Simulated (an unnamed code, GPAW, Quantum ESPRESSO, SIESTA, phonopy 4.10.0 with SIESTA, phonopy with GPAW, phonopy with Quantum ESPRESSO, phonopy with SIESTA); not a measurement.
# Ba3PbS (Pm-3m): zone-centre modes from displaced atoms, part 3 of 3

Aim: the zone-centre modes of Ba3PbS (Pm-3m) from the forces on displaced atoms, in more than one program.

Quantum ESPRESSO 7.5; DFT LDA, scalar-relativistic, plane waves, JTH PAW pseudopotentials (first level; the others are named where they enter).

So far. Step 8 (Side by side: Quantum ESPRESSO LDA JTH PAW 40 (own …): The largest difference on the solved modes is 3.0 cm⁻¹, 1.2 % of the first level's highest frequency, on a mode that goes from 6 to 3 cm⁻¹.

The structure was built from a prototype and need not be the compound's stable phase.

## Step 11: Force constants by phonopy, SIESTA LDA TZP (own cell) (continued)

Level of this step: DFT LDA, numerical atomic orbitals (TZP), PseudoDojo norm-conserving pseudopotentials converted to PSML (phonopy 4.10.0 with SIESTA).

No LO-TO term; unit eigenvectors of the mass-weighted matrix. The modes at Γ (shares of kinetic energy by element, %):

| mode | frequency (cm⁻¹) | symmetry | Pb % | S % | Ba % |
| --- | --- | --- | --- | --- | --- |
| 1 | 0.0 | T1u | 32 | 5 | 63 |
| 2 | 0.0 | T1u | 32 | 5 | 63 |
| 3 | 0.0 | T1u | 32 | 5 | 63 |
| 4 | 52.0 | T2u | 0 | 0 | 100 |
| 5 | 52.0 | T2u | 0 | 0 | 100 |
| 6 | 52.0 | T2u | 0 | 0 | 100 |
| 7 | 56.5 | T1u | 67 | 1 | 32 |
| 8 | 56.5 | T1u | 67 | 1 | 32 |
| 9 | 56.5 | T1u | 67 | 1 | 32 |
| 10 | 99.7 | T1u | 1 | 13 | 86 |
| 11 | 99.7 | T1u | 1 | 13 | 86 |
| 12 | 99.7 | T1u | 1 | 13 | 86 |
| 13 | 272.5 | T1u | 0 | 81 | 19 |
| 14 | 272.5 | T1u | 0 | 81 | 19 |
| 15 | 272.5 | T1u | 0 | 81 | 19 |

Displacements in mode 6 (52.0 cm⁻¹), the largest set to 1:
```
Pb1  0.00  0.00  0.00
S2   0.00  0.00  0.00
Ba3  0.00  0.27  0.00
Ba4  0.00  0.00  1.00
Ba5  0.00 -0.27 -1.00
```

Displacements in mode 7 (56.5 cm⁻¹), the largest set to 1:
```
Pb1 -0.19  0.76  1.00
S2   0.06 -0.23 -0.30
Ba3  0.10 -0.41 -0.36
Ba4  0.10 -0.28 -0.54
Ba5  0.07 -0.41 -0.54
```

The highest optical mode goes from 252 cm⁻¹ in the first level to 272 cm⁻¹, in a cell 13.5 % larger.

## Step 12: The two compared: Quantum ESPRESSO LDA JTH PAW 40 (own cell) and SIESTA LDA TZP (own cell)

Numbers from this step:

| Quantity | Value |
| --- | --- |
| root-mean-square difference | 34.65 cm⁻¹ |
| largest difference | 45.53 cm⁻¹ |

Optical modes, paired by symmetry label. Frequencies side by side, by row:

| q (reciprocal lattice) | mode | Quantum ESPRESSO LDA JTH PAW 40 (own cell) (cm⁻¹) | SIESTA LDA TZP (own cell) (cm⁻¹) |
| --- | --- | --- | --- |
| 0 0 0 | 4 | 6.45 | 51.98 |
| 0 0 0 | 5 | 6.45 | 51.98 |
| 0 0 0 | 6 | 6.45 | 51.98 |
| 0 0 0 | 7 | 14.12 | 56.48 |
| 0 0 0 | 8 | 14.12 | 56.48 |
| 0 0 0 | 9 | 14.12 | 56.48 |
| 0 0 0 | 10 | 76.69 | 99.7 |
| 0 0 0 | 11 | 76.69 | 99.7 |
| 0 0 0 | 12 | 76.69 | 99.7 |
| 0 0 0 | 13 | 252.3 | 272.5 |
| 0 0 0 | 14 | 252.3 | 272.5 |
| 0 0 0 | 15 | 252.3 | 272.5 |

The largest difference on the solved modes is 45.5 cm⁻¹, 18 % of the first level's highest frequency, on a mode that goes from 6 to 52 cm⁻¹. With one functional a miss of this size is no scatter between programs: it points to the atomic-orbital basis or the pseudopotentials of the second run.

## Step 13: Forces on displaced atoms, GPAW LDA dzp

Atomic orbitals (dzp) on a grid make a smaller and less complete basis than plane waves.

This step: DFT LDA, scalar-relativistic, numerical atomic orbitals (dzp), GPAW PAW setups (GPAW 26.7.0).

forces.py

```python
import os
import numpy as np
from ase.io import read, write
from gpaw import GPAW, FermiDirac
from glob import glob
from ase.parallel import parprint, world

def calculator(label):
    return GPAW(mode='lcao', basis='dzp', h=0.14, xc='LDA', kpts={'size': (6, 6, 6), 'gamma': True},
                occupations=FermiDirac(0.1), convergence={'density': 1e-7}, maxiter=200, txt=label + '.txt')

forces = []
for name in sorted(glob('POSCAR-*')):
    atoms = read(name, format='vasp')
    atoms.calc = calculator(name.replace('POSCAR', 'disp'))
    forces.append(atoms.get_forces())
    parprint(name, 'energy', round(atoms.get_potential_energy(), 6), 'eV  largest force', round(float(abs(forces[-1]).max()), 5), 'eV/A', flush=True)
if world.rank == 0:
    np.save('forces.npy', np.array(forces))
```

POSCAR

```
Pb S  Ba
 1.0000000000000000
     5.8870508000000008    0.0000000000000000    0.0000000000000000
     0.0000000000000000    5.8870508000000008    0.0000000000000000
     0.0000000000000000    0.0000000000000000    5.8870508000000008
 Pb  S   Ba 
   1   1   3
Direct
  0.0000000000000000  0.0000000000000000  0.0000000000000000
  0.5000000000000000  0.5000000000000000  0.5000000000000000
  0.5000000000000000  0.5000000000000000  0.0000000000000000
  0.5000000000000000  0.0000000000000000  0.5000000000000000
  0.0000000000000000  0.5000000000000000  0.5000000000000000
```

displace.py

```python
import phonopy
from phonopy.interface.calculator import read_crystal_structure, write_supercells_with_displacements

cell, info = read_crystal_structure('POSCAR', interface_mode='vasp')
ph = phonopy.Phonopy(cell, supercell_matrix=[1, 1, 1], primitive_matrix='P')
ph.generate_displacements(distance=0.02)
write_supercells_with_displacements('vasp', ph.supercell, ph.supercells_with_displacements)
ph.save('phonopy_disp.yaml')
print(len(ph.supercells_with_displacements), 'displaced supercells of', len(ph.supercell), 'atoms')
```

Started as:

```
$ python displace.py
$ mpirun -n 4 gpaw python forces.py
```

Log:

```text
POSCAR-001 energy -20.349347 eV  largest force 0.01103 eV/A
```

The run was cut off at its time limit.

The time allotted to this level ran out, so this level gives no phonons.

## Step 14: The ladder

Results are set side by side.

Optical modes at the zone centre, no LO-TO term. Levels:

| level | volume (Å³/atom) | highest (cm⁻¹) | median (cm⁻¹) | lowest optical (cm⁻¹) | imaginary modes |
| --- | --- | --- | --- | --- | --- |
| Quantum ESPRESSO LDA JTH PAW 40 (own cell) | 40.81 | 252.3 | 45.4 | 6.5 | 0 |
| GPAW LDA 500 | 40.81 | 251.7 | 45.1 | 3.4 | 0 |
| SIESTA LDA TZP (own cell) | 46.32 | 272.5 | 78.1 | 52 | 0 |

The highest mode spans 251.7 to 272.5 cm⁻¹ over the rows.

## Step 15: Summary of results

| Item | Value |
| --- | --- |
| space group after relaxation | Pm-3m |
| highest and lowest optical mode, Quantum ESPRESSO LDA JTH PAW 40 (own cell) | 252 and 6 cm⁻¹ |
| highest and lowest optical mode, GPAW LDA 500 | 252 and 3 cm⁻¹ |
| highest and lowest optical mode, SIESTA LDA TZP (own cell) | 272 and 52 cm⁻¹ |
| highest optical zone-centre mode (no LO-TO term) (first level) | 252.3 cm⁻¹ |

What this shows: With Quantum ESPRESSO LDA the optical modes of Ba3PbS at the zone centre run from 6 to 252 cm⁻¹, so it is stable at Γ. In the first level's cell, GPAW LDA 500 misses Quantum ESPRESSO LDA JTH PAW 40 by 0.68 % of its highest frequency (root mean square). Each in its own relaxed cell, SIESTA LDA TZP misses Quantum ESPRESSO LDA JTH PAW 40 by 14 % of its highest frequency (root mean square). GPAW LDA 500 and SIESTA LDA TZP (own cell) stand 14 % apart by the same measure. No phonons were obtained from GPAW LDA dzp. No row of the table has an imaginary mode at the zone centre; other wavevectors were not solved. These are harmonic frequencies at zero temperature: anharmonic shifts and linewidths and thermal expansion are left out. Spin-orbit coupling is left out, which can matter for the heavy elements here. The functional closes or nearly closes the gap here, so the crystal was run with smearing as for a metal, whatever it is in nature. The unnamed code's run uses PAW files made for PBE under another functional. The structure is a hypothetical one, built on a prototype. The electrons are smeared by 0.1 eV in the forces, which acts like an electron temperature; in a metal or semimetal, modes can move by several per cent with it and with the k mesh.

[Host names and launcher messages were left out of these logs when they were recorded.]

[Logs are printed without paths, hosts, clocks, repeated set-up lines and the standing remarks that a program may print on its own settings, such as how far it seeks lower states.]

[Hosts, paths, dates, database ids (printed as entryN), source tags and the programs' standing remarks are cut or masked in the printed files.]
